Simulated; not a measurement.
# Simulated STM of Au(110)-(3x1)-Ce, hollow site, part 2 of 3

Wanted: filled- and empty-state images of Au(110)-(3x1)-Ce, hollow site.

Plane-wave DFT, PBEsol, built-in PAW (the session's first sound run).

So far, work function, upper face (eV): step 2 (relaxing the slab) 2.33.

### 3. Images and spectra

This step: plane-wave DFT, PBEsol, built-in PAW; Tersoff-Hamann images.

In the Tersoff-Hamann model the current follows the density of the states between the Fermi level and the bias, at the tip's place. That density is a faint tail, so the mesh is dense, empty bands are added and converged tightly, and narrow windows give the spectrum.

input.yaml

```yaml
crystal:
  lattice:
    - [4.08, 0.0, 0.0]
    - [0.0, 8.6549870017, 0.0]
    - [0.0, 0.0, 25.1741543905]
  atoms:
    - { symbol: Au, position: [0.0, 1.7e-09, 0.3376478855] }
    - { symbol: Au, position: [0.0, 0.3333333317, 0.3376478855] }
    - { symbol: Au, position: [0.0, 0.6666666667, 0.3376478855] }
    - { symbol: Au, position: [0.5, 0.1666666667, 0.3949486318] }
    - { symbol: Au, position: [0.5, 0.5000000017, 0.3949486318] }
    - { symbol: Au, position: [0.5, 0.8333333317, 0.3949486318] }
    - { symbol: Au, position: [0.0, -0.0014299809, 0.4536025515] }
    - { symbol: Au, position: [0.0, 0.3347633142, 0.4536025515] }
    - { symbol: Au, position: [0.0, 0.6666666667, 0.4517519009] }
    - { symbol: Au, position: [0.5, 0.1666666667, 0.5095324568] }
    - { symbol: Au, position: [0.5, 0.501576898, 0.5126660549] }
    - { symbol: Au, position: [0.5, 0.8317564354, 0.5126660549] }
    - { symbol: Au, position: [0.0, -0.0135512685, 0.5719212879] }
    - { symbol: Au, position: [0.0, 0.3468846018, 0.5719212879] }
    - { symbol: Au, position: [0.0, 0.6666666667, 0.566145601] }
    - { symbol: Ce, position: [0.5, 0.1666666667, 0.6241617072] }
kpoints:
  mp_grid: { grid: [14, 8, 1] }
hamiltonian:
  xc: pbesol
scf:
  occupations: { method: fermi_dirac, width: 0.05 }
  convergence: { dr2_threshold: 1.0e-09 }
  n_extra_bands: 31
efield:
  axis: 3
  dipole_correction: true
  ramp_position: 0.97
  ramp_width: 0.06
output:
  band_densities:
    - { e_range: [-0.1, 0] }
    - { e_range: [-0.5, 0] }
    - { e_range: [-1.0, 0] }
    - { e_range: [0, 0.1] }
    - { e_range: [0, 0.5] }
    - { e_range: [0, 1.0] }
    - { e_range: [-2.0, -1.8] }
    - { e_range: [-1.8, -1.6] }
    - { e_range: [-1.6, -1.4] }
    - { e_range: [-1.4, -1.2] }
    - { e_range: [-1.2, -1.0] }
    - { e_range: [-1.0, -0.8] }
    - { e_range: [-0.8, -0.6] }
    - { e_range: [-0.6, -0.4] }
    - { e_range: [-0.4, -0.2] }
    - { e_range: [-0.2, 0.0] }
    - { e_range: [0.0, 0.2] }
    - { e_range: [0.2, 0.4] }
    - { e_range: [0.4, 0.6] }
    - { e_range: [0.6, 0.8] }
    - { e_range: [0.8, 1.0] }
    - { e_range: [1.0, 1.2] }
    - { e_range: [1.2, 1.4] }
    - { e_range: [1.4, 1.6] }
    - { e_range: [1.6, 1.8] }
    - { e_range: [1.8, 2.0] }
  band_residual_tolerance: 0.0001
  dos: { projected: true, e_range: [-5, 4] }
  write_potential: true
  write_density: true
  volumetric_format: npy
```

Command:

```bash
$ dft run input.yaml --threads 4 --pin off --max-ram 12288MiB --backend cpu --events-out ev --progress --plain --runs-dir out
```

Numbers of over 12 decimals in the logs are rounded to 6 here.

The log of the run:

```text
Ce: projections on atomic orbitals take those of the free atom [Kr 4d10] 4f1 5s2 5p6 5d1 6s2, of charge +0.00 (hamiltonian.pseudopotentials.projection_atoms); the dataset's partial waves leave at most 1.4e-5 of an orbital's norm unspanned inside its sphere
[...]
Crystal: 16 atoms, lattice volume = 888.958 Å³
Basis set: ecut = 420 eV, 17297 PW (Γ)
Bands: 180, of which v1, the nominal top of the filled ones, is band 149 counted from 1 (148 counted from 0)
Symmetry: 4 space group operations
[...]
k-points: 40 of 112
[...]
SCF iter   1: F=—  HF=-201586.896040 eV  |F-HF|=—  |Δ(HF+E_count)|=         —  Δρ=1.44e-2  dr2=4.01e0  ethr=1.77e-3  p=0.402 e·Å  D=8.17e-2 V/Å  ΔV_dip=-2.06 eV  dr2_dipole=1.06e0  V_vac-E_F(+/−)=2.63/4.68 eV  ⟨swp⟩=7.5  Hψ=27863  notcnv=0  defer=278
[...]
SCF iter  18: F=-201586.817761 eV  HF=-201586.817761 eV  |F-HF|=3.20e-10  |Δ(HF+E_count)|=   1.25e-9  Δρ=1.85e-7  dr2=4.89e-10  ethr=1.00e-12  p=0.552 e·Å  D=1.12e-1 V/Å  ΔV_dip=-2.83 eV  dr2_dipole=2.82e-11  V_vac-E_F(+/−)=2.34/5.17 eV  ⟨swp⟩=20.4  Hψ=26487  notcnv=0
SCF 1 converged in 18 iterations: F = -201586.817761 eV  dr2 = 4.89e-10
[...]
NSCF: frozen V_eff on 16 k-points
efield: sawtooth ramp at fractional position 0.9700 (kept from the solve that this one continues, or follows in the run), width 0.0600; the density the first Hamiltonian is built on has a dipole p = 0.552 e·Å; the dipole correction subtracts the counter field D = 1.12e-1 V/Å, which shifts the + side's vacuum level by -2.83 eV against the − side's; the planar-averaged density in the ramp window peaks in size at 1.4e-5 e/Å³
[...]
SCF converged after 18 iterations
Free energy (F): -201586.817761 eV
[...]
Internal energy: -201586.677319 eV  (E = F + TS)
E sigma→0 (E₀):  -201586.747540 eV
Entropy (-TS):   -0.140441 eV (-8.778 meV/atom)
Fermi energy:    3.798361 eV
Dipole field:    D = 0.112372 V/Å  (p = 0.552051 e·Å, saw-weighted, corrected)
Work function:   Φ+ = 2.3369 eV   Φ− = 5.1658 eV
[...]
--- Band table (eV; the first three rows and the last of 40) ---
  k-point 0: bands = [... 145 lower, 2.2456, 3.0961, 3.1858, 3.5366, 3.8975, 3.9395, 3.9650, 4.0550, ... 27 higher]
  k-point 1: bands = [... 145 lower, 2.2141, 2.8829, 3.3734, 3.6453, 3.8973, 3.9397, 3.9661, 4.0595, ... 27 higher]
  k-point 2: bands = [... 145 lower, 2.6744, 2.7890, 3.5014, 3.8616, 3.8974, 3.9400, 3.9712, 4.0596, ... 27 higher]
  k-point 39: bands = [... 145 lower, 3.3036, 3.4340, 3.4404, 3.7789, 3.8863, 3.9380, 3.9661, 3.9982, ... 27 higher]
--- Band densities, each state counted as filled ---
  window                                       electrons  max residual (eV)  cut levels
  e_range: [-0.1, 0]                            1.000000             2.7e-6           0
  e_range: [-0.5, 0]                            3.714286             2.7e-6           0
  e_range: [-1, 0]                              6.410714             2.7e-6           0
  e_range: [0, 0.1]                             1.464286             1.7e-5           0
  e_range: [0, 0.5]                            15.482143             3.3e-5           0
  e_range: [0, 1]                              19.660714             4.9e-5           0
  e_range: [-2, -1.8]                           6.750000             2.0e-6           0
  e_range: [-1.8, -1.6]                         6.000000             2.1e-6           0
  e_range: [-1.6, -1.4]                         1.250000             2.0e-6           0
  e_range: [-1.4, -1.2]                         1.357143             1.9e-6           0
  e_range: [-1.2, -1]                           1.125000             1.8e-6           0
  e_range: [-1, -0.8]                           0.910714             1.8e-6           0
  e_range: [-0.8, -0.6]                         1.303571             1.9e-6           0
  e_range: [-0.6, -0.4]                         0.964286             1.9e-6           0
  e_range: [-0.4, -0.2]                         1.214286             2.0e-6           0
  e_range: [-0.2, 0]                            2.017857             2.7e-6           0
  e_range: [0, 0.2]                             7.303571             3.3e-5           0
  e_range: [0.2, 0.4]                           7.410714             3.3e-5           0
  e_range: [0.4, 0.6]                           1.428571             4.5e-5           0
  e_range: [0.6, 0.8]                           1.714286             4.9e-5           0
  e_range: [0.8, 1]                             1.803571             4.6e-5           0
  e_range: [1, 1.2]                             1.446429             5.0e-5           0
  e_range: [1.2, 1.4]                           1.232143             2.0e-5           0
  e_range: [1.4, 1.6]                           1.642857             2.6e-5           0
  e_range: [1.6, 1.8]                           1.285714             2.4e-5           0
  e_range: [1.8, 2]                             1.910714             2.0e-5           0
```

Elapsed: 8.2 min, on 4 threads of Intel Xeon Platinum 8488C (Sapphire Rapids), shared host; peak memory 7.6 GiB.

The column dr2 measures how far the density is from self-consistency, as an energy; F and HF (Harris–Foulkes) agree once it is small.

Numbers from this step:

```
energy at zero smearing        : -201586.7475 eV
work function, upper face      : 2.337 eV
work function, lower face      : 5.166 eV
dipole along the normal        : 0.5521 e·Å
decay constant at -0.1 V       : 0.8461 Å⁻¹
decay constant at -0.5 V       : 0.8545 Å⁻¹
decay constant at -1 V         : 0.8781 Å⁻¹
decay constant at +0.1 V       : 0.7641 Å⁻¹
decay constant at +0.5 V       : 0.7712 Å⁻¹
decay constant at +1 V         : 0.6172 Å⁻¹
step between the vacuum levels : -2.829 eV
```

Tip height over the top atom over a1 and a2. Constant current at the density 5.756e-06 e/Å^3, sample bias +0.1 V.

Values in Å, 12 rows by 16 columns, each cell a mean:
```
4.97 4.97 4.96 4.94 4.92 4.90 4.88 4.87 4.86 4.87 4.89 4.91 4.93 4.95 4.96 4.97
4.39 4.38 4.36 4.33 4.30 4.26 4.23 4.21 4.20 4.22 4.24 4.28 4.32 4.35 4.37 4.39
3.32 3.30 3.26 3.19 3.11 3.02 2.93 2.87 2.86 2.90 2.97 3.06 3.15 3.22 3.28 3.31
2.62 2.60 2.57 2.53 2.47 2.42 2.37 2.34 2.34 2.36 2.39 2.45 2.50 2.55 2.59 2.61
2.79 2.77 2.73 2.67 2.60 2.53 2.47 2.43 2.42 2.44 2.50 2.57 2.64 2.70 2.75 2.78
3.78 3.76 3.73 3.68 3.62 3.54 3.47 3.43 3.41 3.45 3.51 3.58 3.65 3.71 3.75 3.77
4.67 4.66 4.65 4.63 4.60 4.57 4.55 4.53 4.53 4.54 4.56 4.59 4.61 4.64 4.66 4.67
5.14 5.14 5.13 5.11 5.09 5.07 5.06 5.05 5.04 5.05 5.06 5.08 5.10 5.12 5.13 5.14
5.43 5.42 5.41 5.40 5.39 5.37 5.36 5.35 5.35 5.35 5.36 5.38 5.39 5.41 5.42 5.43
5.54 5.53 5.52 5.51 5.50 5.49 5.47 5.47 5.46 5.47 5.48 5.49 5.51 5.52 5.53 5.54
5.51 5.50 5.50 5.48 5.47 5.46 5.44 5.44 5.43 5.44 5.45 5.46 5.48 5.49 5.50 5.51
5.34 5.34 5.33 5.31 5.30 5.28 5.27 5.26 5.26 5.26 5.27 5.29 5.30 5.32 5.33 5.34
```
Columns: a1 from 0 to 0.967; rows upwards: a2 from 0 to 0.967.

Tip height over the top atom over a1 and a2. Constant current at the density 3.277e-05 e/Å^3, sample bias +0.5 V.

Ten even steps from '0' (3.09 Å) to '9' (5.50 Å), each cell a mean:
```
888888888888888888888888888888
777777777777777777777777777777
666666666666555555566666666666
444444444444444444444444444444
333333333222222222222233333333
111111111111111111111111111111
000000000000000000000000000000
000000000000000000000000000000
111111111111111111111111111111
333333333332222222223333333333
444444444444444444444444444444
666666666666666666666666666666
777777777777777777777777777777
888888888888888888888888888888
999999888888888888888888899999
999999999999999999999999999999
999999999999999999999999999999
999999999999999999999999999999
999999999999999999999999999999
999999999999999999999999999999
999999999999999999999999999999
999988888888888888888888888999
```
Columns: a1 from 0 to 0.967; rows upwards: a2 from 0 to 0.967.

Tip height over the top atom over a1 and a2. Constant current at the density 5.600e-06 e/Å^3, sample bias -0.5 V.

Ten even steps from '0' (3.62 Å) to '9' (5.45 Å), each cell a mean:
```
777777777777777777777777777777
666666666666666666666666666666
555555555555555555555555555555
443333333333333333333333333334
222222222222222222222222222222
111111111000000000000011111111
000000000000000000000000000000
000000000000000000000000000000
111111111110000000001111111111
222222222222222222222222222222
444443333333333333333333334444
555555555555555555555555555555
666666666666666666666666666666
777777777777777777777777777777
888888888888888888888888888888
999999999999999999999999999999
999999999999999999999999999999
999999999999999999999999999999
999999999999999999999999999999
999999999999999999999999999999
999999999999999999999999999999
888888888888888888888888888888
```
Columns: a1 from 0 to 0.967; rows upwards: a2 from 0 to 0.967.

Tip height over the top atom over a1 and a2. Constant current at the density 6.925e-06 e/Å^3, sample bias -1 V.

Ten even steps from '_' (3.67 Å) to '@' (5.44 Å), each cell a mean:
```
############################################################
************************************************************
++++++++++++++++++++++++++++++++++++++++++++++++++++++++++++
========----------------------------------------------======
::::::::::::::::::::::::::::::::::::::::::::::::::::::::::::
....................______________________..................
____________________________________________________________
____________________________________________________________
......................__________________....................
::::::::::::::::::::::::::::::::::::::::::::::::::::::::::::
============--------------------------------------==========
++++++++++++++++++++++++++++++++++++++++++++++++++++++++++++
************************************************************
############################################################
%%%%%%%%%%%%%%%%%%%%%%%%%%%%%%%%%%%%%%%%%%%%%%%%%%%%%%%%%%%%
@@@@@@@@@@@@@@@@@@@@@@@@@@@@@@@@@@@@@@@@@@@@@@@@@@@@@@@@@@@@
@@@@@@@@@@@@@@@@@@@@@@@@@@@@@@@@@@@@@@@@@@@@@@@@@@@@@@@@@@@@
@@@@@@@@@@@@@@@@@@@@@@@@@@@@@@@@@@@@@@@@@@@@@@@@@@@@@@@@@@@@
@@@@@@@@@@@@@@@@@@@@@@@@@@@@@@@@@@@@@@@@@@@@@@@@@@@@@@@@@@@@
@@@@@@@@@@@@@@@@@@@@@@@@@@@@@@@@@@@@@@@@@@@@@@@@@@@@@@@@@@@@
@@@@@@@@@@@@@@@@@@@@@@@@@@@@@@@@@@@@@@@@@@@@@@@@@@@@@@@@@@@@
%%%%%%%%%%%%%%%%%%%%%%%%%%%%%%%%%%%%%%%%%%%%%%%%%%%%%%%%%%%%
```
Columns: a1 from 0 to 0.967; rows upwards: a2 from 0 to 0.967.

Density over a1 and a2. Constant height 5 Å over the top atom, sample bias -0.5 V.

Ten even steps from '_' (0.08 × 1e-5 e/Å³) to '@' (1.32 × 1e-5 e/Å³), each cell a mean:
```
======================------------------====================
------::::::::::::::::::::::::::::::::::::::::::::::::::----
............................................................
..........__________________________________________........
____________________________________________________________
____________________________________________________________
____________________________________________________________
____________________________________________________________
____________________________________________________________
____________________________________________________________
..............__________________________________............
::..........................................................
------------::::::::::::::::::::::::::::::::::::::----------
============================================================
****************++++++++++++++++++++++++++++++**************
############################################################
@@@@@@@@@@@@%%%%%%%%%%%%%%%%%%%%%%%%%%%%%%%%%%%%%%@@@@@@@@@@
@@@@@@@@@@@@@@@@@@@@@@@@@@@@@@@@@@@@@@@@@@@@@@@@@@@@@@@@@@@@
@@@@@@@@@@@@@@@@@@@@@@@@@@@@@@@@@@@@@@@@@@@@@@@@@@@@@@@@@@@@
@@@@@@@@@@%%%%%%%%%%%%%%%%%%%%%%%%%%%%%%%%%%%%%%%%%%@@@@@@@@
############################################################
**************++++++++++++++++++++++++++++++++++************
```
Columns: a1 from 0 to 0.967; rows upwards: a2 from 0 to 0.967.

Table of local density of states 4 A over the top atom by energy, zero at the Fermi level; values in e/(Å³ eV):

```
energy (eV)  mean over the cell  over Ce (atom 16)  over Au (atom 13)
      -1.90              9.1e-6             1.8e-5             1.4e-5
      -1.70              1.3e-5             2.4e-5             1.9e-5
      -1.50              6.5e-6             1.3e-5             9.7e-6
      -1.30              7.6e-6             1.5e-5             1.0e-5
      -1.10              1.1e-5             2.0e-5             1.6e-5
      -0.90              1.8e-5             4.4e-5             2.4e-5
      -0.70              1.6e-5             4.1e-5             2.3e-5
      -0.50              2.1e-5             4.7e-5             3.2e-5
      -0.30              7.6e-5             1.7e-4             1.1e-4
      -0.10              7.5e-5             1.8e-4             1.1e-4
      -0.05              7.0e-5             1.8e-4             9.9e-5
       0.05              2.8e-4             6.3e-4             4.4e-4
       0.10              2.5e-4             6.1e-4             3.7e-4
       0.30              3.0e-4             6.8e-4             4.4e-4
       0.50              5.0e-4            0.00130             6.8e-4
       0.70             0.00275            0.00664            0.00371
       0.90             0.00285            0.00685            0.00393
       1.10             0.00216            0.00484            0.00319
       1.30              6.1e-4            0.00118             9.4e-4
       1.50             0.00137            0.00314            0.00188
       1.70              7.2e-4            0.00136             8.9e-4
       1.90             0.00167            0.00240            0.00176
```

States from 0 to 0.1 eV. Table of planar mean of the window's density by height over the top atom:

```
height over the top atom (Å)  planar mean of the window's density (e/Å³)
                        1.50                                     0.00103
                        1.75                                      7.0e-4
                        2.00                                      4.9e-4
                        2.25                                      3.5e-4
                        2.50                                      2.5e-4
                        2.75                                      1.7e-4
                        3.00                                      1.2e-4
                        3.25                                      8.5e-5
                        3.50                                      5.9e-5
                        3.75                                      4.1e-5
                        4.00                                      2.8e-5
                        4.25                                      1.9e-5
                        4.50                                      1.3e-5
                        4.75                                      8.6e-6
                        5.00                                      5.8e-6
                        5.25                                      3.8e-6
                        5.50                                      2.6e-6
                        5.75                                      1.7e-6
                        6.00                                      1.1e-6
                        6.25                                      7.5e-7
                        6.50                                      4.9e-7
                        6.75                                      3.3e-7
                        7.00                                      2.1e-7
                        7.25                                      1.4e-7
```

Projected DOS per atom over height of the atomic layer and energy from the Fermi level. Layers: Au3 Au3 Au3 Au3 Au3 Ce from below.

Values in states/eV, 22 rows by 6 columns, each cell a mean:
```
 0.1  0.2  0.2  0.1  0.1  0.5
 0.1  0.2  0.2  0.2  0.1  0.8
 0.1  0.1  0.2  0.2  0.2  1.5
 0.1  0.2  0.1  0.2  0.1  2.3
 0.2  0.2  0.2  0.2  0.3  3.5
 0.2  0.2  0.2  0.2  0.2  2.6
 0.2  0.2  0.2  0.2  0.2  2.2
 0.3  0.2  0.2  0.2  0.2  2.8
 0.3  0.3  0.3  0.2  0.3  9.9
 0.3  0.3  0.2  0.2  0.2 25.1
 0.4  0.3  0.3  0.3  0.2  1.7
 0.3  0.3  0.3  0.3  0.3  0.8
 0.4  0.3  0.3  0.3  0.4  0.7
 1.4  1.0  0.9  0.6  0.5  0.4
 3.6  2.7  2.4  1.5  1.1  0.4
 3.4  2.0  1.7  2.5  1.8  0.4
 2.6  2.1  1.8  2.2  2.1  0.6
 3.0  1.7  2.0  2.0  2.0  0.5
 2.2  1.4  1.7  1.5  2.5  0.4
 2.9  2.2  2.5  2.2  3.0  0.4
 1.8  2.3  2.1  2.0  2.9  0.4
 1.7  2.9  1.9  2.1  2.9  0.4
```
Columns: height of the atomic layer (Å) from 8.5 to 15.7; rows upwards: energy from the Fermi level (eV) from -4.97 to 3.92.

Band density in the cb plane at fractional x = 0.500, with atoms of Au and Ce within 0.2 Å of it.

Ten steps, logarithmic in the rise over the least value, from '0' (0.00 Å⁻³) to '9' (0.28 Å⁻³), each cell a mean:
```
00000000000000011111111100000000000000000000
00000001211000123211100000000000000000000000
00000012321000124211100000000000000000000000
00000023321000234321100000000000000000000000
00000012321000124321000000000000000000000000
00000012211000023210000000000000000000000000
00000000100000011100000000000000000000000000
00000000000000000000000000000000000000000000
00000001100000012100000000000000000000000000
00000012211000024210000000000000000000000000
00000012321000124321000000000000000000000000
00000023321000234321100000000000000000000000
00000012321000124211100000000000000000000000
00000001111000123211100000000000000000000000
00000000000000011111111100000000000000000000
00000000000000011111111111000000000000000000
00000001111100122211112343110000000000000000
00000012221110133212233775210000000000000000
00000112321110134312346998310000000000000000
00000112321110124312346997310000000000000000
00000012221111133222223675210000000000000000
00000001111000122211111332100000000000000000
00000000000000011111111111000000000000000000
```
Columns run along c (16.0 Å, from fractional 0.28 to 0.92 of the cell), rows up along b (8.7 Å). Atoms in or near the plane, at fractional coordinates: Au at (0.39, 0.17), Au at (0.39, 0.50), Au at (0.39, 0.83), Au at (0.51, 0.17), Au at (0.51, 0.50), Au at (0.51, 0.83), Ce at (0.62, 0.17).

[end of part 2 of 3]

[Logs are printed without paths, hosts, clocks, repeated set-up lines and the standing remarks that a program may print on its own settings, such as how far it seeks lower states.]

[Hosts, paths, dates, database ids (printed as entryN), source tags and the programs' standing remarks are cut or masked in the printed files.]
